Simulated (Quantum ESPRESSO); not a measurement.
## Carriers in LaSb (invented, zincblende type)

How do electrons and holes move in LaSb (invented, zincblende type)? Find the band edges, their curvature and the transport coefficients against doping.

Calculated with Quantum ESPRESSO 7.5; DFT PBE, scalar-relativistic, plane waves, GBRV ultrasoft pseudopotentials.

## Step 1: The structure

The structure is cubic, space group F-43m (No. 216). The conventional cell has a = 8.060 Å, b = 8.060 Å, c = 8.060 Å, α = 90.00°, β = 90.00°, γ = 90.00°. La has 4 Sb at 3.49 Å nearest. Nearest to Sb lie 4 La at 3.49 Å. Farther neighbours are not listed.

Coordinates:

```cif
data_structure
_symmetry_space_group_name_H-M 'F-43m'
_symmetry_Int_Tables_number 216
_cell_length_a 8.0598
_cell_length_b 8.0598
_cell_length_c 8.0598
_cell_angle_alpha 90.000
_cell_angle_beta 90.000
_cell_angle_gamma 90.000
_cell_volume 523.57
loop_
_atom_site_label
_atom_site_type_symbol
_atom_site_symmetry_multiplicity
_atom_site_Wyckoff_symbol
_atom_site_fract_x
_atom_site_fract_y
_atom_site_fract_z
_atom_site_occupancy
La1 La 4 a 0.00000 0.00000 0.00000 1
Sb1 Sb 4 d 0.25000 0.25000 0.75000 1
```

## Step 2: A first look on a coarse mesh

A cheap first run: it tells metal from semiconductor and sets the mesh and the occupations of what follows.

probe.in reads:

```
 &control
    calculation='scf',
    prefix='x',
    outdir='./tmp',
    pseudo_dir='./pseudo',
    tprnfor=.true.,
    tstress=.true.,
    verbosity='high',
 /
 &system
    ibrav=0,
    nat=2,
    ntyp=2,
    ecutwfc=40.0,
    ecutrho=240.0,
    occupations='smearing',
    smearing='gaussian',
    degauss=0.01,
 /
 &electrons
    conv_thr=1.0d-07,
    mixing_beta=0.7,
    electron_maxstep=100,
 /
ATOMIC_SPECIES
 La    138.9055  La.upf
 Sb    121.7600  Sb.upf
CELL_PARAMETERS angstrom
     0.000000000    4.029900000    4.029900000
     4.029900000    0.000000000    4.029900000
     4.029900000    4.029900000    0.000000000
ATOMIC_POSITIONS crystal
 La     0.000000000   0.000000000   0.000000000
 Sb     0.250000000   0.250000000   0.250000000
K_POINTS automatic
 4 4 4 0 0 0
```

Started as:

```console
OMP_NUM_THREADS=1 mpirun -n 4 pw.x -nk 4 -in probe.in > probe.out
```

The log of the run:

```text
Program PWSCF v.7.5

     This program is part of the open-source Quantum ESPRESSO suite
     for quantum simulation of materials; please cite
         "P. Giannozzi et al., J. Phys.:Condens. Matter 21 395502 (2009);
         "P. Giannozzi et al., J. Phys.:Condens. Matter 29 465901 (2017);
         "P. Giannozzi et al., J. Chem. Phys. 152 154105 (2020);
     in publications or presentations arising from this work. More details at

     Message from routine setup:
     using ibrav=0 with symmetry is DISCOURAGED, use correct ibrav instead

     G-vector sticks info
     --------------------
     sticks:   dense  smooth     PW     G-vecs:    dense   smooth      PW
     Sum        1915    1285    367                55369    30395    4645

     Using Slab Decomposition

     bravais-lattice index     =            0
     lattice parameter (alat)  =      10.7698  a.u.
     unit-cell volume          =     883.3024 (a.u.)^3
     number of atoms/cell      =            2
     number of atomic types    =            2
     number of electrons       =        26.00
     number of Kohn-Sham states=           17
     kinetic-energy cutoff     =      40.0000  Ry
     charge density cutoff     =     240.0000  Ry
     scf convergence threshold =      1.0E-07
     mixing beta               =       0.7000
     number of iterations used =            8  plain     mixing
     Exchange-correlation=  SLA  PW   PBX  PBC
                           (   1   4   3   4   0   0   0)

     celldm(1)=  10.769812  celldm(2)=   0.000000  celldm(3)=   0.000000
     celldm(4)=   0.000000  celldm(5)=   0.000000  celldm(6)=   0.000000

     crystal axes: (cart. coord. in units of alat)
               a(1) = (   0.000000   0.707107   0.707107 )
               a(2) = (   0.707107   0.000000   0.707107 )
               a(3) = (   0.707107   0.707107   0.000000 )

     reciprocal axes: (cart. coord. in units 2 pi/alat)
               b(1) = ( -0.707107  0.707107  0.707107 )
               b(2) = (  0.707107 -0.707107  0.707107 )
               b(3) = (  0.707107  0.707107 -0.707107 )

     PseudoPot. # 1 for La read from file:
     ./pseudo/La.upf
     Pseudo is Ultrasoft + core correction, Zval = 11.0
     Using radial grid of  995 points,  8 beta functions with:
                l(1) =   0
                l(2) =   0
                l(3) =   1
                l(4) =   1
                l(5) =   2
                l(6) =   2
                l(7) =   3
                l(8) =   3
     Q(r) pseudized with  8 coefficients,  rinner =    1.700   1.700   1.700
                                                       1.700   1.700   1.700
                                                       1.700

     PseudoPot. # 2 for Sb read from file:
     ./pseudo/Sb.upf
     Pseudo is Ultrasoft + core correction, Zval = 15.0
     Using radial grid of  891 points,  6 beta functions with:
                l(1) =   0
                l(2) =   0
                l(3) =   1
                l(4) =   1
                l(5) =   2
                l(6) =   2
     Q(r) pseudized with  8 coefficients,  rinner =    1.350   1.350   1.350
                                                       1.350   1.350

     atomic species   valence    mass     pseudopotential
     La               11.00   138.90550     La( 1.00)
     Sb               15.00   121.76000     Sb( 1.00)

     24 Sym. Ops. (no inversion) found

                                    s                        frac. trans.

      isym =  1     identity

 cryst.   s( 1) = (     1          0          0      )
                  (     0          1          0      )
                  (     0          0          1      )

 cart.    s( 1) = (  1.0000000 -0.0000000  0.0000000 )
                  ( -0.0000000  1.0000000  0.0000000 )
                  ( -0.0000000  0.0000000  1.0000000 )

      isym =  2     180 deg rotation - cart. axis [0,0,1]

 cryst.   s( 2) = (     0          1         -1      )
                  (     1          0         -1      )
                  (     0          0         -1      )

 cart.    s( 2) = ( -1.0000000  0.0000000  0.0000000 )
                  (  0.0000000 -1.0000000  0.0000000 )
                  (  0.0000000 -0.0000000  1.0000000 )

      isym =  3     180 deg rotation - cart. axis [0,1,0]

 cryst.   s( 3) = (     0         -1          1      )
                  (     0         -1          0      )
                  (     1         -1          0      )

 cart.    s( 3) = ( -1.0000000 -0.0000000 -0.0000000 )
                  (  0.0000000  1.0000000 -0.0000000 )
                  (  0.0000000  0.0000000 -1.0000000 )

      isym =  4     180 deg rotation - cart. axis [1,0,0]

 cryst.   s( 4) = (    -1          0          0      )
                  (    -1          0          1      )
                  (    -1          1          0      )

 cart.    s( 4) = (  1.0000000  0.0000000 -0.0000000 )
                  ( -0.0000000 -1.0000000 -0.0000000 )
                  ( -0.0000000 -0.0000000 -1.0000000 )

      isym =  5     120 deg rotation - cart. axis [-1,-1,-1]

 cryst.   s( 5) = (     0          0          1      )
[...]
cart.    s( 5) = (  0.0000000  1.0000000 -0.0000000 )
[...]
isym =  6     120 deg rotation - cart. axis [-1,1,1]

 cryst.   s( 6) = (     1         -1          0      )
[...]
cart.    s( 6) = ( -0.0000000 -1.0000000 -0.0000000 )
[...]
isym =  7     120 deg rotation - cart. axis [1,1,-1]

 cryst.   s( 7) = (    -1          1          0      )
[...]
cart.    s( 7) = ( -0.0000000  1.0000000  0.0000000 )
[...]
isym =  8     120 deg rotation - cart. axis [1,-1,1]

 cryst.   s( 8) = (     0          0         -1      )
[...]
cart.    s( 8) = (  0.0000000 -1.0000000  0.0000000 )
[...]
isym =  9     120 deg rotation - cart. axis [1,1,1]

 cryst.   s( 9) = (     0          1          0      )
[...]
cart.    s( 9) = ( -0.0000000  0.0000000  1.0000000 )
[...]
isym = 10     120 deg rotation - cart. axis [-1,1,-1]

 cryst.   s(10) = (    -1          0          1      )
[...]
cart.    s(10) = (  0.0000000 -0.0000000  1.0000000 )
[...]
isym = 11     120 deg rotation - cart. axis [1,-1,-1]

 cryst.   s(11) = (     1          0         -1      )
[...]
cart.    s(11) = (  0.0000000  0.0000000 -1.0000000 )
[...]
Davidson diagonalization with overlap

---- Real-time Memory Report at c_bands before calling an iterative solver
           207 MiB given to the printing process from OS
            62 MiB allocation reported by mallinfo(arena+hblkhd)
------------------
     ethr =  2.08E-08,  avg # of iterations =  4.1

     negative rho (up, down):  5.171E-02 0.000E+00

     End of self-consistent calculation

          k = 0.0000 0.0000 0.0000 (  3767 PWs)   bands (ev):

   -30.3711 -23.8597 -23.8597 -23.8597 -23.8549 -23.8549 -13.8889 -13.8889
   -13.8889  -4.1955   2.5830   2.5830   2.5830   4.3542   4.5904   4.5917
     5.1702

     occupation numbers
     1.0000   1.0000   1.0000   1.0000   1.0000   1.0000   1.0000   1.0000
     1.0000   1.0000   1.0000   1.0000   1.0000   0.0000   0.0000   0.0000
     0.0000

          k = 0.1768 0.1768-0.1768 (  3756 PWs)   bands (ev):

   -30.3709 -23.8596 -23.8596 -23.8593 -23.8549 -23.8549 -13.9017 -13.8907
   -13.8907  -4.1006   2.2882   2.6855   2.6855   4.5155   4.5802   4.5911
     4.5922

     occupation numbers
     1.0000   1.0000   1.0000   1.0000   1.0000   1.0000   1.0000   1.0000
     1.0000   1.0000   1.0000   1.0000   1.0000   0.0000   0.0000   0.0000
     0.0000

          k =-0.3536-0.3536 0.3536 (  3798 PWs)   bands (ev):

   -30.3707 -23.8596 -23.8596 -23.8589 -23.8549 -23.8549 -13.9144 -13.8925
   -13.8925  -4.0056   2.2065   2.7757   2.7757   4.5445   4.5623   4.5844
     4.5859

     occupation numbers
     1.0000   1.0000   1.0000   1.0000   1.0000   1.0000   1.0000   1.0000
     1.0000   1.0000   1.0000   1.0000   1.0000   0.0000   0.0000   0.0000
     0.0000

          k = 0.3536 0.0000 0.0000 (  3767 PWs)   bands (ev):

   -30.3708 -23.8596 -23.8596 -23.8592 -23.8549 -23.8549 -13.9022 -13.8931
   -13.8931  -4.0690   2.1523   2.7865   2.7865   4.5246   4.5741   4.5796
     4.5908

     occupation numbers
     1.0000   1.0000   1.0000   1.0000   1.0000   1.0000   1.0000   1.0000
     1.0000   1.0000   1.0000   1.0000   1.0000   0.0000   0.0000   0.0000
     0.0000

          k =-0.1768-0.5303 0.5303 (  3775 PWs)   bands (ev):

[...]
4.5880

     occupation numbers
[...]
0.0000

          k = 0.0000-0.3536 0.3536 (  3775 PWs)   bands (ev):

[...]
4.5777

     occupation numbers
[...]
0.0000

          k =-0.7071 0.0000 0.0000 (  3812 PWs)   bands (ev):

   -30.3706 -23.8594 -23.8594 -23.8588 -23.8549 -23.8549 -13.9154 -13.8974
   -13.8974  -3.9425   1.9810   3.0722   3.0722   4.5225   4.5663   4.5865
     4.6517

     occupation numbers
     1.0000   1.0000   1.0000   1.0000   1.0000   1.0000   1.0000   1.0000
     1.0000   1.0000   1.0000   1.0000   1.0000   0.0000   0.0000   0.0000
     0.0000

          k =-0.7071 0.3536 0.0000 (  3736 PWs)   bands (ev):

   -30.3706 -23.8595 -23.8594 -23.8588 -23.8549 -23.8549 -13.9120 -13.9008
   -13.8975  -3.9429   2.3862   2.5151   3.0785   4.5144   4.5592   4.5717
     4.5776

     occupation numbers
     1.0000   1.0000   1.0000   1.0000   1.0000   1.0000   1.0000   1.0000
     1.0000   1.0000   1.0000   1.0000   1.0000   0.0000   0.0000   0.0000
     0.0000

     the Fermi energy is     3.6909 ev

!    total energy              =    -287.57393898 Ry
     estimated scf accuracy    <       0.00000007 Ry
     smearing contrib. (-TS)   =      -0.00000000 Ry
     internal energy E=F+TS    =    -287.57393898 Ry

     The total energy is F=E-TS. E is the sum of the following terms:
     one-electron contribution =    -159.62413640 Ry
     hartree contribution      =      86.57973820 Ry
     xc contribution           =     -92.99952452 Ry
     ewald contribution        =    -121.53001626 Ry

     convergence has been achieved in   9 iterations

     negative rho (up, down):  5.171E-02 0.000E+00

     Forces acting on atoms (cartesian axes, Ry/au):

     atom    1 type  1   force =     0.00000000    0.00000000    0.00000000
     atom    2 type  2   force =    -0.00000000    0.00000000    0.00000000
     The non-local contrib.  to forces
     atom    1 type  1   force =    -0.00000000    0.00000000   -0.00000000
     atom    2 type  2   force =     0.00000000   -0.00000000    0.00000000
     The ionic contribution  to forces
     atom    1 type  1   force =    -0.00000000    0.00000000    0.00000000
     atom    2 type  2   force =     0.00000000   -0.00000000    0.00000000
     The local contribution  to forces
     atom    1 type  1   force =    -0.00000000   -0.00000000   -0.00000000
     atom    2 type  2   force =    -0.00000000   -0.00000000   -0.00000000
     The core correction contribution to forces
     atom    1 type  1   force =     0.00000000    0.00000000    0.00000000
     atom    2 type  2   force =    -0.00000000   -0.00000000   -0.00000000
     The Hubbard contrib.    to forces
     atom    1 type  1   force =     0.00000000    0.00000000    0.00000000
     atom    2 type  2   force =     0.00000000    0.00000000    0.00000000
     The SCF correction term to forces
     atom    1 type  1   force =    -0.00000000   -0.00000000    0.00000000
     atom    2 type  2   force =     0.00000000   -0.00000000   -0.00000000

     Total force =     0.000000     Total SCF correction =     0.000000

     Computing stress (Cartesian axis) and pressure

     negative rho (up, down):  5.171E-02 0.000E+00
          total   stress  (Ry/bohr**3)                   (kbar)     P=      -53.65
  -0.00036469  -0.00000000  -0.00000000          -53.65       -0.00       -0.00
  -0.00000000  -0.00036469   0.00000000           -0.00      -53.65        0.00
  -0.00000000   0.00000000  -0.00036469           -0.00        0.00      -53.65

     kinetic stress (kbar)   5895.56     -0.00     -0.00
                               -0.00   5895.56     -0.00
                               -0.00     -0.00   5895.56

     local   stress (kbar)  -1906.04     -0.00      0.00
                               -0.00  -1906.04     -0.00
                                0.00     -0.00  -1906.04

     nonloc. stress (kbar)    101.91      0.00     -0.00
                                0.00    101.91     -0.00
                               -0.00     -0.00    101.91

     hartree stress (kbar)   4806.33      0.00      0.00
                                0.00   4806.33      0.00
                                0.00      0.00   4806.33

     exc-cor stress (kbar)   8478.18     -0.00      0.00
                               -0.00   8478.18      0.00
                                0.00      0.00   8478.18

     corecor stress (kbar) -10683.05     -0.00     -0.00
                               -0.00 -10683.05     -0.00
                               -0.00     -0.00 -10683.05

     ewald   stress (kbar)  -6746.53      0.00      0.00
                                0.00  -6746.53      0.00
                                0.00      0.00  -6746.53

     hubbard stress (kbar)      0.00      0.00      0.00
                                0.00      0.00      0.00
[...]
DFT-D   stress (kbar)      0.00      0.00      0.00
[...]
XDM     stress (kbar)      0.00      0.00      0.00
[...]
dft-nl  stress (kbar)      0.00      0.00      0.00
                                0.00      0.00      0.00
                                0.00      0.00      0.00

     TS-vdW  stress (kbar)      0.00      0.00      0.00
                                0.00      0.00      0.00
                                0.00      0.00      0.00

     MDB     stress (kbar)      0.00      0.00      0.00
                                0.00      0.00      0.00
                                0.00      0.00      0.00

     3D-RISM stress (kbar)      0.00      0.00      0.00
                                0.00      0.00      0.00
                                0.00      0.00      0.00

     Writing all to output data dir ./tmp/x.save/ :
     XML data file, charge density, pseudopotentials, collected wavefunctions

   JOB DONE.
```

Elapsed: 11 s, on 4 MPI ranks of AMD EPYC 7R13 (Zen 3), shared host; peak memory 0.2 GiB; 45 s of CPU time.

This step gave:

* free energy: -3912.6428 eV
* energy per atom: -1956.3214 eV
* volume per atom: 65.45 Å³
* pressure: -5.365 GPa
* gap on the ground-state mesh: 1.276 eV

The cell starts stretched (-5.4 GPa), and the mesh shows a gap of 1.28 eV.

[end of part 1 of 7]

[Launcher and loader lines and one remark on files are left out of these logs.]

[Logs are printed without paths, hosts, clocks, repeated set-up lines and the standing remarks that a program may print on its own settings, such as how far it seeks lower states.]

[Hosts, paths, dates, database ids (printed as entryN), source tags and the programs' standing remarks are cut or masked in the printed files.]
